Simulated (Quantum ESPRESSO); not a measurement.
# Li3SI (invented, antiperovskite type): band edges, effective masses and transport, part 2 of 6

How do electrons and holes move in Li3SI (invented, antiperovskite type)? Find the band edges, their curvature and the transport coefficients against doping.

Quantum ESPRESSO 7.5; DFT LDA, scalar-relativistic, plane waves, PseudoDojo norm-conserving pseudopotentials.

So far, gap on the ground-state mesh (eV): step 2 (a first look on a coarse mesh) 2.68.

## 3. Relaxation

Band edges move by tens of meV for each per cent of volume, so cell and ions are relaxed before anything is read from the bands.

The input, relax.in:

```
&CONTROL
  calculation   = 'vc-relax'
  prefix        = 'x'
  outdir        = './tmp'
  pseudo_dir    = './pseudo'
  tprnfor       = .true.
  tstress       = .true.
  forc_conv_thr = 2.0d-05
  etot_conv_thr = 1.0d-07
  nstep         = 40
/
&SYSTEM
  ibrav       = 0
  nat         = 5
  ntyp        = 3
  ecutwfc     = 74.0
  occupations = 'fixed'
  nbnd        = 13
/
&ELECTRONS
  conv_thr         = 1.0d-11
  mixing_beta      = 0.7
  electron_maxstep = 100
/
&IONS
/
&CELL
  press_conv_thr = 0.1
/
ATOMIC_SPECIES
 I     126.9045  I.upf
 S      32.0600  S.upf
 Li      6.9400  Li.upf
CELL_PARAMETERS angstrom
     5.200000000    0.000000000    0.000000000
     0.000000000    5.200000000    0.000000000
     0.000000000    0.000000000    5.200000000
ATOMIC_POSITIONS crystal
 I      0.000000000   0.000000000   0.000000000
 S      0.500000000   0.500000000   0.500000000
 Li     0.500000000   0.500000000   0.000000000
 Li     0.500000000   0.000000000   0.500000000
 Li     0.000000000   0.500000000   0.500000000
K_POINTS automatic
 4 4 4 0 0 0
```

Run with:

```bash
$ OMP_NUM_THREADS=1 mpirun -n 4 pw.x -nk 4 -in relax.in > relax.out
```

What it wrote:

```text
[banner, memory and clock lines left out]
Program PWSCF v.7.5

     Message from routine setup:
     using ibrav=0 with symmetry is DISCOURAGED, use correct ibrav instead

     G-vector sticks info

     bravais-lattice index     =            0
     lattice parameter (alat)  =       9.8266  a.u.
     unit-cell volume          =     948.8698 (a.u.)^3
     number of atoms/cell      =            5
     number of atomic types    =            3
     number of electrons       =        22.00
     number of Kohn-Sham states=           13
     kinetic-energy cutoff     =      74.0000  Ry
     charge density cutoff     =     296.0000  Ry
     scf convergence threshold =      1.0E-11
     mixing beta               =       0.7000
     number of iterations used =            8  plain     mixing
     energy convergence thresh.=      1.0E-07
     force convergence thresh. =      2.0E-05
     press convergence thresh. =      1.0E-01
     Exchange-correlation= SLA  PW   NOGX NOGC
                           (   1   4   0   0   0   0   0)
     nstep                     =           40

     celldm(1)=   9.826576  celldm(2)=   0.000000  celldm(3)=   0.000000
     celldm(4)=   0.000000  celldm(5)=   0.000000  celldm(6)=   0.000000

     crystal axes: (cart. coord. in units of alat)
               a(1) = (   1.000000   0.000000   0.000000 )
               a(2) = (   0.000000   1.000000   0.000000 )
               a(3) = (   0.000000   0.000000   1.000000 )

     reciprocal axes: (cart. coord. in units 2 pi/alat)
               b(1) = (  1.000000  0.000000  0.000000 )
               b(2) = (  0.000000  1.000000  0.000000 )
               b(3) = (  0.000000  0.000000  1.000000 )

     PseudoPot. # 1 for I  read from file:
     ./pseudo/I.upf
     Pseudo is Norm-conserving + core correction, Zval =  7.0
     Using radial grid of 1182 points,  6 beta functions with:
                l(1) =   0
                l(2) =   0
                l(3) =   1
                l(4) =   1
                l(5) =   2
                l(6) =   2

     PseudoPot. # 2 for S  read from file:
     ./pseudo/S.upf
     Pseudo is Norm-conserving + core correction, Zval =  6.0
     Using radial grid of 1132 points,  6 beta functions with:
                l(1) =   0
                l(2) =   0
                l(3) =   1
                l(4) =   1
                l(5) =   2
                l(6) =   2

     PseudoPot. # 3 for Li read from file:
     ./pseudo/Li.upf
     Pseudo is Norm-conserving, Zval =  3.0
     Using radial grid of 1944 points,  4 beta functions with:
                l(1) =   0
                l(2) =   0
                l(3) =   1
                l(4) =   1

     atomic species   valence    mass     pseudopotential
     I                 7.00   126.90450     I ( 1.00)
     S                 6.00    32.06000     S ( 1.00)
     Li                3.00     6.94000     Li( 1.00)

     48 Sym. Ops., with inversion, found

   Cartesian axes

     site n.     atom                  positions (alat units)
         1        I      tau(   1) = (   0.0000000   0.0000000   0.0000000  )
         2        S      tau(   2) = (   0.5000000   0.5000000   0.5000000  )
         3        Li     tau(   3) = (   0.5000000   0.5000000   0.0000000  )
         4        Li     tau(   4) = (   0.5000000   0.0000000   0.5000000  )
         5        Li     tau(   5) = (   0.0000000   0.5000000   0.5000000  )

     number of k points=    10
                       cart. coord. in units 2pi/alat
        k(    1) = (   0.0000000   0.0000000   0.0000000), wk =   0.0312500
        k(    2) = (   0.0000000   0.0000000   0.2500000), wk =   0.1875000
        k(    3) = (   0.0000000   0.0000000  -0.5000000), wk =   0.0937500
        k(    4) = (   0.0000000   0.2500000   0.2500000), wk =   0.3750000
        k(    5) = (   0.0000000   0.2500000  -0.5000000), wk =   0.3750000
        k(    6) = (   0.0000000  -0.5000000  -0.5000000), wk =   0.0937500
        k(    7) = (   0.2500000   0.2500000   0.2500000), wk =   0.2500000
        k(    8) = (   0.2500000   0.2500000  -0.5000000), wk =   0.3750000
        k(    9) = (   0.2500000  -0.5000000  -0.5000000), wk =   0.1875000
        k(   10) = (  -0.5000000  -0.5000000  -0.5000000), wk =   0.0312500

     Dense  grid:    81313 G-vectors     FFT dimensions: (  54,  54,  54)

     Initial potential from superposition of free atoms

     starting charge      21.9859, renormalised to      22.0000
     Starting wfcs are   14 randomized atomic wfcs

     per-process dynamical memory:    54.6 Mb

     Self-consistent Calculation

     iteration #  1     ecut=    74.00 Ry     beta= 0.70
     Davidson diagonalization with overlap
     ethr =  1.00E-02,  avg # of iterations =  4.0

     total energy              =     -91.12476550 Ry
     estimated scf accuracy    <       0.24823825 Ry

     iteration #  2     ecut=    74.00 Ry     beta= 0.70
     Davidson diagonalization with overlap
     ethr =  1.13E-03,  avg # of iterations =  4.0

     total energy              =     -91.19062776 Ry
     estimated scf accuracy    <       0.22033148 Ry

     iteration #  3     ecut=    74.00 Ry     beta= 0.70
     Davidson diagonalization with overlap
     ethr =  1.00E-03,  avg # of iterations =  2.0

     total energy              =     -91.23614580 Ry
     estimated scf accuracy    <       0.00255567 Ry

     iteration #  4     ecut=    74.00 Ry     beta= 0.70
     Davidson diagonalization with overlap
     ethr =  1.16E-05,  avg # of iterations =  7.1

     total energy              =     -91.23678701 Ry
     estimated scf accuracy    <       0.00049044 Ry

     iteration #  5     ecut=    74.00 Ry     beta= 0.70
     Davidson diagonalization with overlap
     ethr =  2.23E-06,  avg # of iterations =  3.0

     total energy              =     -91.23681605 Ry
     estimated scf accuracy    <       0.00004418 Ry

     iteration #  6     ecut=    74.00 Ry     beta= 0.70
     Davidson diagonalization with overlap
     ethr =  2.01E-07,  avg # of iterations =  2.3

     total energy              =     -91.23682646 Ry
     estimated scf accuracy    <       0.00000099 Ry

     iteration #  7     ecut=    74.00 Ry     beta= 0.70
     Davidson diagonalization with overlap
     ethr =  4.48E-09,  avg # of iterations =  3.4

     total energy              =     -91.23682702 Ry
     estimated scf accuracy    <       0.00000049 Ry

     iteration #  8     ecut=    74.00 Ry     beta= 0.70
     Davidson diagonalization with overlap
     ethr =  2.21E-09,  avg # of iterations =  2.0

     total energy              =     -91.23682708 Ry
     estimated scf accuracy    <       0.00000001 Ry

[...]
PseudoPot. # 1 for I  read from file:
     ./pseudo/I.upf
     Pseudo is Norm-conserving + core correction, Zval =  7.0
     Using radial grid of 1182 points,  6 beta functions with:
[...]
PseudoPot. # 2 for S  read from file:
     ./pseudo/S.upf
     Pseudo is Norm-conserving + core correction, Zval =  6.0
     Using radial grid of 1132 points,  6 beta functions with:
[...]
l(3) =   1
                l(4) =   1
                l(5) =   2
                l(6) =   2

     PseudoPot. # 3 for Li read from file:
     ./pseudo/Li.upf
     Pseudo is Norm-conserving, Zval =  3.0
     Using radial grid of 1944 points,  4 beta functions with:
                l(1) =   0
                l(2) =   0
                l(3) =   1
                l(4) =   1

     atomic species   valence    mass     pseudopotential
     I                 7.00   126.90450     I ( 1.00)
     S                 6.00    32.06000     S ( 1.00)
     Li                3.00     6.94000     Li( 1.00)

     48 Sym. Ops., with inversion, found

   Cartesian axes

     site n.     atom                  positions (alat units)
         1        I      tau(   1) = (   0.0000000   0.0000000   0.0000000  )
         2        S      tau(   2) = (   0.4433055   0.4433055   0.4433055  )
         3        Li     tau(   3) = (   0.4433055   0.4433055   0.0000000  )
         4        Li     tau(   4) = (   0.4433055   0.0000000   0.4433055  )
         5        Li     tau(   5) = (   0.0000000   0.4433055   0.4433055  )

     number of k points=    10
                       cart. coord. in units 2pi/alat
        k(    1) = (   0.0000000   0.0000000   0.0000000), wk =   0.0312500
        k(    2) = (   0.0000000   0.0000000   0.2819726), wk =   0.1875000
        k(    3) = (   0.0000000   0.0000000  -0.5639452), wk =   0.0937500
        k(    4) = (   0.0000000   0.2819726   0.2819726), wk =   0.3750000
        k(    5) = (   0.0000000   0.2819726  -0.5639452), wk =   0.3750000
        k(    6) = (   0.0000000  -0.5639452  -0.5639452), wk =   0.0937500
        k(    7) = (   0.2819726   0.2819726   0.2819726), wk =   0.2500000
        k(    8) = (   0.2819726   0.2819726  -0.5639452), wk =   0.3750000
        k(    9) = (   0.2819726  -0.5639452  -0.5639452), wk =   0.1875000
        k(   10) = (  -0.5639452  -0.5639452  -0.5639452), wk =   0.0312500

     Dense  grid:    57051 G-vectors     FFT dimensions: (  48,  48,  48)

     Initial potential from superposition of free atoms

     starting charge      21.9859, renormalised to      22.0000
     Starting wfcs are   14 randomized atomic wfcs

     per-process dynamical memory:    43.2 Mb

     Self-consistent Calculation

[...]
c_bands:  1 eigenvalues not converged
     c_bands:  1 eigenvalues not converged
[...]
total energy              =     -91.31019385 Ry
[...]
iteration #  7     ecut=    74.00 Ry     beta= 0.70
     Davidson diagonalization with overlap
     ethr =  6.43E-09,  avg # of iterations =  2.0

     total energy              =     -91.31019427 Ry
     estimated scf accuracy    <       0.00000012 Ry

     iteration #  8     ecut=    74.00 Ry     beta= 0.70
     Davidson diagonalization with overlap
     ethr =  5.26E-10,  avg # of iterations =  2.0

     total energy              =     -91.31019429 Ry
     estimated scf accuracy    <          3.6E-09 Ry

     iteration #  9     ecut=    74.00 Ry     beta= 0.70
     Davidson diagonalization with overlap
     ethr =  1.66E-11,  avg # of iterations =  3.6

     total energy              =     -91.31019429 Ry
     estimated scf accuracy    <          8.7E-11 Ry

     iteration # 10     ecut=    74.00 Ry     beta= 0.70
     Davidson diagonalization with overlap
     ethr =  3.96E-13,  avg # of iterations =  2.7

     total energy              =     -91.31019429 Ry
     estimated scf accuracy    <          3.5E-11 Ry

     iteration # 11     ecut=    74.00 Ry     beta= 0.70
     Davidson diagonalization with overlap
     ethr =  1.61E-13,  avg # of iterations =  2.0

     total energy              =     -91.31019429 Ry
     estimated scf accuracy    <          4.0E-12 Ry

     iteration # 12     ecut=    74.00 Ry     beta= 0.70
     Davidson diagonalization with overlap
     ethr =  1.00E-13,  avg # of iterations =  1.0

     total energy              =     -91.31019429 Ry
     estimated scf accuracy    <          6.9E-13 Ry

     iteration # 13     ecut=    74.00 Ry     beta= 0.70
     Davidson diagonalization with overlap
     ethr =  1.00E-13,  avg # of iterations =  1.0

     total energy              =     -91.31019429 Ry
     estimated scf accuracy    <          2.0E-13 Ry

     iteration # 14     ecut=    74.00 Ry     beta= 0.70
     Davidson diagonalization with overlap
     ethr =  1.00E-13,  avg # of iterations =  1.0

     End of self-consistent calculation

          k = 0.0000 0.0000 0.0000 (  7123 PWs)   bands (ev):

[...]
k = 0.0000 0.0000 0.2820 (  7104 PWs)   bands (ev):

[...]
k = 0.0000 0.0000-0.5639 (  7160 PWs)   bands (ev):

   -40.9489 -40.9448 -40.9409  -8.9887  -7.9108   0.3334   1.1155   1.1500
     1.1500   1.3935   1.3935   7.3454   8.4723

          k = 0.0000 0.2820 0.2820 (  7119 PWs)   bands (ev):

   -40.9500 -40.9428 -40.9418  -9.0308  -7.8354  -0.1667   0.6776   0.7709
     1.2887   1.9183   2.4848   6.9062   8.4924

          k = 0.0000 0.2820-0.5639 (  7104 PWs)   bands (ev):

   -40.9477 -40.9448 -40.9420  -8.9366  -7.9201  -0.2389   0.0277   1.2443
     1.5169   2.0206   2.2339   6.7420   8.3695

          k = 0.0000-0.5639-0.5639 (  7120 PWs)   bands (ev):

   -40.9449 -40.9448 -40.9448  -8.8825  -7.9293  -0.5350  -0.5350   1.3461
     1.6531   2.6649   2.6649   5.8925   7.6131

          k = 0.2820 0.2820 0.2820 (  7127 PWs)   bands (ev):

   -40.9488 -40.9428 -40.9428  -8.9612  -7.8815   0.1181   0.1181   0.3728
     1.9276   1.9973   1.9973   7.6812   8.3199

          k = 0.2820 0.2820-0.5639 (  7100 PWs)   bands (ev):

   -40.9468 -40.9448 -40.9428  -8.8843  -7.9341  -0.2495   0.0720   0.7074
     1.2144   2.1128   2.3859   7.1796   7.7257

          k = 0.2820-0.5639-0.5639 (  7128 PWs)   bands (ev):

   -40.9448 -40.9447 -40.9447  -8.8301  -7.9481  -0.2683  -0.2683   0.7957
     1.3083   2.0360   2.0360   7.5860   8.4154

          k =-0.5639-0.5639-0.5639 (  7088 PWs)   bands (ev):

   -40.9447 -40.9447 -40.9447  -8.7758  -7.9667   0.1903   0.1903   0.1903
     1.2743   1.2743   1.2743   9.4436   9.4436

     highest occupied, lowest unoccupied level (ev):     2.6649    5.8925

!    total energy              =     -91.31019429 Ry
     estimated scf accuracy    <          1.3E-15 Ry

     The total energy is the sum of the following terms:
     one-electron contribution =     -25.39760219 Ry
     hartree contribution      =      15.55350800 Ry
     xc contribution           =     -24.03561214 Ry
     ewald contribution        =     -57.43048796 Ry

     convergence has been achieved in  14 iterations

     Forces acting on atoms (cartesian axes, Ry/au):

     atom    1 type  1   force =     0.00000000    0.00000000    0.00000000
     atom    2 type  2   force =     0.00000000    0.00000000    0.00000000
     atom    3 type  3   force =     0.00000000    0.00000000    0.00000000
     atom    4 type  3   force =     0.00000000    0.00000000    0.00000000
     atom    5 type  3   force =     0.00000000    0.00000000    0.00000000

     Total force =     0.000000     Total SCF correction =     0.000000

     Computing stress (Cartesian axis) and pressure

          total   stress  (Ry/bohr**3)                   (kbar)     P=       -0.10
  -0.00000066   0.00000000   0.00000000           -0.10        0.00        0.00
   0.00000000  -0.00000066   0.00000000            0.00       -0.10        0.00
   0.00000000   0.00000000  -0.00000066            0.00        0.00       -0.10

     XML data file, charge density, pseudopotentials, collected wavefunctions
```

The job ended after 58 s (4 MPI ranks of Arm Neoverse V2, shared host; peak memory 0.13 GiB).

The steps of the relaxation:

```
step  energy less that of the first step (eV)  largest force (eV/Å)  volume (Å³)
   1                                   0.0000                0.0000       140.61
   2                                  -0.1345                0.0000       136.67
   3                                  -0.3245                0.0000       130.91
   4                                  -0.5777                0.0000       122.57
   5                                  -0.8642                0.0000       110.74
   6                                  -0.9855                0.0000        94.46
   7                                  -0.9986                0.0000        98.72
   8                                  -0.9992                0.0000        98.04
   9                                  -0.9992                0.0000        98.00
  10                                  -0.9992                0.0000        98.00
  11                                  -0.9982                0.0000        98.00
```

```
conventional cell, symmetrised  before  after   change
                         a (Å)   5.200  4.610  -11.3 %
                         b (Å)   5.200  4.610  -11.3 %
                         c (Å)   5.200  4.610  -11.3 %
              volume (Å³/atom)   28.12  19.60  -30.3 %
```

The relaxed structure:

```cif
data_structure
_symmetry_space_group_name_H-M 'P 1'
_symmetry_Int_Tables_number 1
_cell_length_a 4.6104
_cell_length_b 4.6104
_cell_length_c 4.6104
_cell_angle_alpha 90.000
_cell_angle_beta 90.000
_cell_angle_gamma 90.000
_cell_volume 98.00
loop_
_atom_site_label
_atom_site_type_symbol
_atom_site_fract_x
_atom_site_fract_y
_atom_site_fract_z
_atom_site_occupancy
I1 I 0.00000 0.00000 0.00000 1
S2 S 0.50000 0.50000 0.50000 1
Li3 Li 0.50000 0.50000 0.00000 1
Li4 Li 0.50000 0.00000 0.50000 1
Li5 Li 0.00000 0.50000 0.50000 1
```

This step gave:

| Quantity | Value |
| --- | --- |
| free energy | -1242.3385 eV |
| energy per atom | -248.4677 eV |
| volume per atom | 19.60 Å³ |
| pressure | -0.01 GPa |
| gap on the ground-state mesh | 3.228 eV |

The cell shrank by 30.3 % in volume.

[end of part 2 of 6]

[Launcher and loader lines and one remark on files are left out of these logs.]

[Logs are printed without paths, hosts, clocks, repeated set-up lines and the standing remarks that a program may print on its own settings, such as how far it seeks lower states.]

[Hosts, paths, dates, database ids (printed as entryN), source tags and the programs' standing remarks are cut or masked in the printed files.]
